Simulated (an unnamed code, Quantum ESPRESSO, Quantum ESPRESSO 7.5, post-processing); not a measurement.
# CO in line between two C chains: ballistic transmission

How well does the junction conduct in the ballistic limit? It is: CO in line between two C chains.

Program: Quantum ESPRESSO 7.5. Level of theory: plane-wave DFT, PBE, GBRV ultrasoft pseudopotentials (cross-check by the unnamed code with PAW datasets). Results are calculated unless marked as measured.

Report form: the programs' logs are mostly left out.

### 1. Set-up

The cell holds 14 atoms: 13 C and 1 O. Its edges and angles: a = 7.500 Å, b = 7.500 Å, c = 17.690 Å, α = 90.0°, β = 90.0°, γ = 90.0°. Regions: left lead, 6 atoms (6 C); channel, 2 atoms (1 C and 1 O); right lead, 6 atoms (6 C). Vacuum lies along a and b. The structure is stacked along c, and the current runs across the ab planes.

### 2. Self-consistent run

One periodic cell holds a stretch of lead, the junction and more lead; the atoms stay as built.

File scf.in:

```
&control
  prefix = 'scf'
  outdir = './out'
  pseudo_dir = './pseudo'
  calculation = 'scf'
  tprnfor = .true.
/
&system
  ibrav = 0
  nat = 14
  ntyp = 2
  ecutwfc = 34
  ecutrho = 170
  occupations = 'smearing'
  smearing = 'mv'
  degauss = 0.01
/
&electrons
  conv_thr = 1e-07
  mixing_beta = 0.25
  electron_maxstep = 120
  mixing_mode = 'local-TF'
/
ATOMIC_SPECIES
  C   12.0110  c_pbe_v1.2.uspp.F.UPF
  O   15.9990  o_pbe_v1.2.uspp.F.UPF
CELL_PARAMETERS angstrom
  7.50000000000000 0.00000000000000 0.00000000000000
  0.00000000000000 7.50000000000000 0.00000000000000
  0.00000000000000 0.00000000000000 17.68990000000000
ATOMIC_POSITIONS crystal
  C   0.500000000000 0.500000000000 0.000000000000
  C   0.500000000000 0.500000000000 0.072357673022
  C   0.500000000000 0.500000000000 0.144715346045
  C   0.500000000000 0.500000000000 0.217073019067
  C   0.500000000000 0.500000000000 0.289430692090
  C   0.500000000000 0.500000000000 0.361788365112
  C   0.500000000000 0.500000000000 0.434146038135
  O   0.500000000000 0.500000000000 0.499720179311
  C   0.500000000000 0.500000000000 0.565853961865
  C   0.500000000000 0.500000000000 0.638211634888
  C   0.500000000000 0.500000000000 0.710569307910
  C   0.500000000000 0.500000000000 0.782926980933
  C   0.500000000000 0.500000000000 0.855284653955
  C   0.500000000000 0.500000000000 0.927642326978
K_POINTS automatic
  1 1 3 0 0 0
```

The run is started by

```console
OMP_NUM_THREADS=1 mpirun -n 2 pw.x -nk 1 -in scf.in > scf.out
```

Read from the output:

- free energy: -2454.3315 eV
- Fermi energy: -3.422 eV

The run needed 19 iterations to bring the estimated error under 1e-07 Ry; the largest force on any atom, held or free, is 10.10 eV/Å.

### 3. Transmission with pwcond.x

prefixt takes both regions from one run: the lead from 0 to bdl, the scattering region from bdl to bds (units of alat). ikind = 1 puts the same lead on both sides. The program's T_tot counts both spins in a run without spin; the tables below give T per spin.

File cond.in:

```
&inputcond
  outdir = './out'
  prefixt = 'scf'
  tran_file = 'cond.dat'
  bdl = 0.6826666667
  bds = 2.3586533333
  ikind = 1
  ewind = 4.0
  epsproj = 1e-05
  nz1 = 7
  energy0 = 2.0
  denergy = -0.1
/
1
  0.00000000 0.00000000 1.00000000
41
```

The run is started by

```console
OMP_NUM_THREADS=1 mpirun -n 2 pwcond.x -in cond.in > cond.out
```

Read from the output:

- lead channels at the Fermi level, one spin: 2
- transmission at the Fermi level, one spin: 1.727
- conductance: 1.727 G₀

Per spin. The open channels by energy, zero at the Fermi level:

energy (eV), open channels and a bar:
```
    -2.00       2.00 ##############################
    -1.90       2.00 ##############################
    -1.70       2.00 ##############################
    -1.60       2.00 ##############################
    -1.40       2.00 ##############################
    -1.30       2.00 ##############################
    -1.20       2.00 ##############################
    -1.00       2.00 ##############################
    -0.90       2.00 ##############################
    -0.80       2.00 ##############################
    -0.60       2.00 ##############################
    -0.50       2.00 ##############################
    -0.30       2.00 ##############################
    -0.20       2.00 ##############################
    -0.10       2.00 ##############################
     0.00       2.00 ##############################
     0.10       0.00 
     0.20       2.00 ##############################
     0.30       2.00 ##############################
     0.50       2.00 ##############################
     0.60       2.00 ##############################
     0.80       2.00 ##############################
     0.90       2.00 ##############################
     1.00       2.00 ##############################
     1.20       2.00 ##############################
     1.30       2.00 ##############################
     1.40       2.00 ##############################
     1.60       2.00 ##############################
     1.70       2.00 ##############################
     1.90       2.00 ##############################
     2.00       2.00 ##############################
```

Per spin. The transmission by energy, zero at the Fermi level:

energy (eV), transmission and a bar:
```
    -2.00       1.55 ###########################
    -1.90       1.56 ###########################
    -1.70       1.57 ###########################
    -1.60       1.57 ###########################
    -1.40       1.58 ############################
    -1.30       1.59 ############################
    -1.20       1.59 ############################
    -1.00       1.60 ############################
    -0.90       1.60 ############################
    -0.80       1.61 ############################
    -0.60       1.61 ############################
    -0.50       1.62 ############################
    -0.30       1.63 ############################
    -0.20       1.64 #############################
    -0.10       1.66 #############################
     0.00       1.73 ##############################
     0.10       0.00 
     0.20       1.46 #########################
     0.30       1.53 ###########################
     0.50       1.56 ###########################
     0.60       1.56 ###########################
     0.70       1.57 ###########################
     0.80       1.56 ###########################
     0.90       1.56 ###########################
     1.00       1.56 ###########################
     1.20       1.55 ###########################
     1.30       1.55 ###########################
     1.40       1.54 ###########################
     1.60       1.53 ###########################
     1.70       1.53 ###########################
     1.90       1.51 ##########################
     2.00       1.51 ##########################
```

At no point does T exceed the number of channels. That doesn't clear the run: at some energies its lead has fewer channels than the second code's.

### 4. Transmission with pwcond.x, with nz1 = 3

A sensitivity test on the input.

cond.w.in is the input of step 3 with these lines changed:

```diff
@@ -3,3 +3,3 @@
   prefixt = 'scf'
-  tran_file = 'cond.dat'
+  tran_file = 'cond.w.dat'
   bdl = 0.6826666667
@@ -9,3 +9,3 @@
   epsproj = 1e-05
-  nz1 = 7
+  nz1 = 3
   energy0 = 2.0
```

The run is started by

```console
OMP_NUM_THREADS=1 mpirun -n 2 pwcond.x -in cond.w.in > cond.w.out
```

The changed values were drawn from a wide range, not chosen for quality; the comparison shows what they did here together.

Beside the run it was changed from:

```tsv
quantity	this run	unchanged run	difference
transmission at the Fermi level, one spin	1.726	1.727	-0.0012
lead channels at the Fermi level, one spin	2	2	0
```

Over all energies T moves by up to 0.0014, at 2 eV.

The physical values in this table move by up to 0.069 %.

### 5. Cross-check with the unnamed code

A second code with its own PAW datasets, on the same atoms.

Level of this step: plane-wave DFT, PBE, unnamed-code PAW (unnamed code).

File input.yaml:

```yaml
crystal:
  lattice:
    - [7.5, 0.0, 0.0]
    - [0.0, 7.5, 0.0]
    - [0.0, 0.0, 17.6899]
  atoms:
    - { symbol: C, position: [0.5, 0.5, 0.0] }
    - { symbol: C, position: [0.5, 0.5, 0.072357673] }
    - { symbol: C, position: [0.5, 0.5, 0.144715346] }
    - { symbol: C, position: [0.5, 0.5, 0.2170730191] }
    - { symbol: C, position: [0.5, 0.5, 0.2894306921] }
    - { symbol: C, position: [0.5, 0.5, 0.3617883651] }
    - { symbol: C, position: [0.5, 0.5, 0.4341460381] }
    - { symbol: O, position: [0.5, 0.5, 0.4997201793] }
    - { symbol: C, position: [0.5, 0.5, 0.5658539619] }
    - { symbol: C, position: [0.5, 0.5, 0.6382116349] }
    - { symbol: C, position: [0.5, 0.5, 0.7105693079] }
    - { symbol: C, position: [0.5, 0.5, 0.7829269809] }
    - { symbol: C, position: [0.5, 0.5, 0.855284654] }
    - { symbol: C, position: [0.5, 0.5, 0.927642327] }
kpoints:
  mp_grid: { grid: [1, 1, 4] }
hamiltonian:
  xc: pbe
scf:
  occupations: { method: fermi_dirac, width: 0.1 }
  convergence: { dr2_threshold: 1.0e-08 }
output:
  transmission:
    leads: [[0, 1]]
    e_range: [-2.0, 2.0]
    de: 0.05
    kmesh: [1, 1]
    reduced_basis: true
  write_potential: true
  write_density: true
  volumetric_format: npy
  elf: true
```

The run is started by

```console
dft run input.yaml --threads 2 --pin off --max-ram 4096MiB --backend cpu --events-out ev --progress --plain --runs-dir out
```

Wall time 39 s (2 threads); peak memory 0.81 GiB; 76 s of CPU time.

This step gave:

* free energy: -3811.9075 eV
* energy at zero smearing: -3811.8354 eV
* smearing term TS: 0.1442 eV
* Fermi energy: -3.251 eV
* symmetry operations: 8
* transmission at the Fermi level, one spin: 1.597
* step of the lead's Hamiltonian over a period: 29.1 meV

Per spin. Transmission against energy, zero at the Fermi level:

energy (eV), transmission and a bar from the least value:
```
    -2.00       1.56 #################
    -1.85       1.56 ####################
    -1.70       1.57 ######################
    -1.60       1.58 #######################
    -1.45       1.58 #########################
    -1.30       1.59 ##########################
    -1.15       1.60 ############################
    -1.05       1.60 ############################
    -0.90       1.60 #############################
    -0.75       1.60 ##############################
    -0.60       1.60 ##############################
    -0.55       1.60 ##############################
    -0.50       1.60 ##############################
    -0.35       1.60 ##############################
    -0.20       1.60 #############################
    -0.05       1.60 ############################
     0.00       1.60 ############################
     0.05       1.60 ############################
     0.20       1.59 ###########################
     0.35       1.59 #########################
     0.50       1.58 #######################
     0.60       1.57 ######################
     0.75       1.57 ####################
     0.90       1.56 ##################
     1.05       1.55 ################
     1.15       1.54 ##############
     1.30       1.53 ############
     1.45       1.53 ##########
     1.60       1.52 #######
     1.70       1.51 #####
     1.85       1.50 ###
     2.00       1.49
```

Per spin. The open channels stays at 2 for energy from -2 to 2 eV.

ELF in the ca plane at fractional y = 0.500, with atoms of C and O within 0.2 Å of it. It is the smooth field of the valence electrons, not physical close to the nuclei.

Ten even steps from '0' (0.00) to '9' (0.86), each cell a mean:
```
00000000000000000000000000000000000000000000
00000000000000000000000000000000000000000000
00000000000000000000000000000000000000000000
00000000000000000000000000000000000000000000
11111111111111111221000002211111111111111111
44444444344443334553111124544334444444444444
77777777777777777886455458877777777777777777
69869968968977987996788867986986896897797798
19718816925933952861764832851871781692493295
39838837946955964973787845964983893794695496
78878878878987887997678668987887887887898798
56656655556665556675223246765555665555665565
22222222222222222332000013332222222222222222
00000000000000000110000001100000000000000000
00000000000000000000000000000000000000000000
00000000000000000000000000000000000000000000
00000000000000000000000000000000000000000000
00000000000000000000000000000000000000000000
```
Columns run along c (17.7 Å), rows up along a (7.5 Å). Atoms in or near the plane, at fractional coordinates: C at (0.00, 0.50), C at (0.07, 0.50), C at (0.14, 0.50), C at (0.22, 0.50), C at (0.29, 0.50), C at (0.36, 0.50), C at (0.43, 0.50), O at (0.50, 0.50), C at (0.57, 0.50), C at (0.64, 0.50), C at (0.71, 0.50), C at (0.78, 0.50), C at (0.86, 0.50), C at (0.93, 0.50).

Valence density in the ca plane at fractional y = 0.500, with atoms of C and O within 0.2 Å of it. It is the smooth field of the valence electrons, not physical close to the nuclei.

Ten steps, logarithmic in the rise over the least value, from '0' (0.0 e/Å³) to '9' (6.7 e/Å³), each cell a mean:
```
00000000000000000000000000000000000000000000
00000000000000000000000000000000000000000000
00000000000000000000000000000000000000000000
00000000000000000000000000000000000000000000
00000000000000000000000000000000000000000000
11111111111111111111111111111111111111111111
33333333333333333333333333333333333333333333
66666666666666666666678666666666666666666666
77777777777777777777899877777777777777777777
77767777777777777777799877777777777777777777
55555555555555555555556555555555555555555555
22222222222222222222222222222222222222222222
00000000000000000000000000000000000000000000
00000000000000000000000000000000000000000000
00000000000000000000000000000000000000000000
00000000000000000000000000000000000000000000
00000000000000000000000000000000000000000000
00000000000000000000000000000000000000000000
```
Columns run along c (17.7 Å), rows up along a (7.5 Å). Atoms in or near the plane, at fractional coordinates: C at (0.00, 0.50), C at (0.07, 0.50), C at (0.14, 0.50), C at (0.22, 0.50), C at (0.29, 0.50), C at (0.36, 0.50), C at (0.43, 0.50), O at (0.50, 0.50), C at (0.57, 0.50), C at (0.64, 0.50), C at (0.71, 0.50), C at (0.78, 0.50), C at (0.86, 0.50), C at (0.93, 0.50).

The unnamed code finds T = 1.60 against pwcond's 1.73.

### 6. All levels side by side

All levels:

```tsv
step	T at the Fermi level (per spin)	conductance (G0)	r.m.s. T(E) from the first	CPU time of the step (s)	peak memory (GiB)
unnamed code	1.597	-	0	76.05	0.807
pwcond	1.727	1.727	0.2513	-	-
pwcond, changed setting	1.726	1.726	0.2513	-	-
```

Per spin. Transmission against energy, zero at the Fermi level:

```tsv
energy (eV)	unnamed code	pwcond	pwcond, changed setting
-2.00	1.56	1.55	1.55
-1.90	1.56	1.56	1.56
-1.80	1.57	1.56	1.56
-1.70	1.57	1.57	1.57
-1.60	1.58	1.57	1.58
-1.50	1.58	1.58	1.58
-1.40	1.59	1.58	1.58
-1.20	1.59	1.59	1.59
-1.10	1.60	1.60	1.60
-1.00	1.60	1.60	1.60
-0.90	1.60	1.60	1.60
-0.80	1.60	1.61	1.61
-0.70	1.60	1.61	1.61
-0.60	1.60	1.61	1.61
-0.50	1.60	1.62	1.62
-0.40	1.60	1.62	1.62
-0.30	1.60	1.63	1.63
-0.20	1.60	1.64	1.64
-0.10	1.60	1.66	1.66
0.00	1.60	1.73	1.73
0.10	1.59	0	0
0.20	1.59	1.46	1.46
0.30	1.59	1.53	1.53
0.40	1.58	1.55	1.55
0.50	1.58	1.56	1.56
0.60	1.57	1.56	1.56
0.70	1.57	1.57	1.57
0.80	1.56	1.56	1.57
0.90	1.56	1.56	1.56
1.00	1.55	1.56	1.56
1.10	1.55	1.56	1.56
1.20	1.54	1.55	1.55
1.40	1.53	1.54	1.55
1.50	1.52	1.54	1.54
1.60	1.52	1.53	1.53
1.70	1.51	1.53	1.53
1.80	1.50	1.52	1.52
1.90	1.50	1.51	1.51
2.00	1.49	1.51	1.51
```

### 7. Results

```
conductance by pwcond, in doubt : 1.73 G₀
conductance by unnamed          : 1.60 G₀
```

pwcond (PBE, GBRV ultrasoft) gives 1.73 G₀ and the unnamed code (PAW) 1.60 G₀ a cell at the Fermi level; the pwcond value is in doubt, since its lead loses channels near the Fermi level. No independent third code was run. The unnamed code for its part finds a step of 29 meV across the lead's period inside the junction cell, more than a lead should have. The geometry is as built, not relaxed, and the leads are short.

[Logs are printed without paths, hosts, clocks, repeated set-up lines and the standing remarks that a program may print on its own settings, such as how far it seeks lower states.]

[Hosts, paths, dates, database ids (printed as entryN), source tags and the programs' standing remarks are cut or masked in the printed files.]

[Maps of the electrostatic potential energy from the unnamed code leave out the sawtooth potential of an applied field or a dipole correction, so their vacuum need not be flat; planar profiles and work functions include it.]
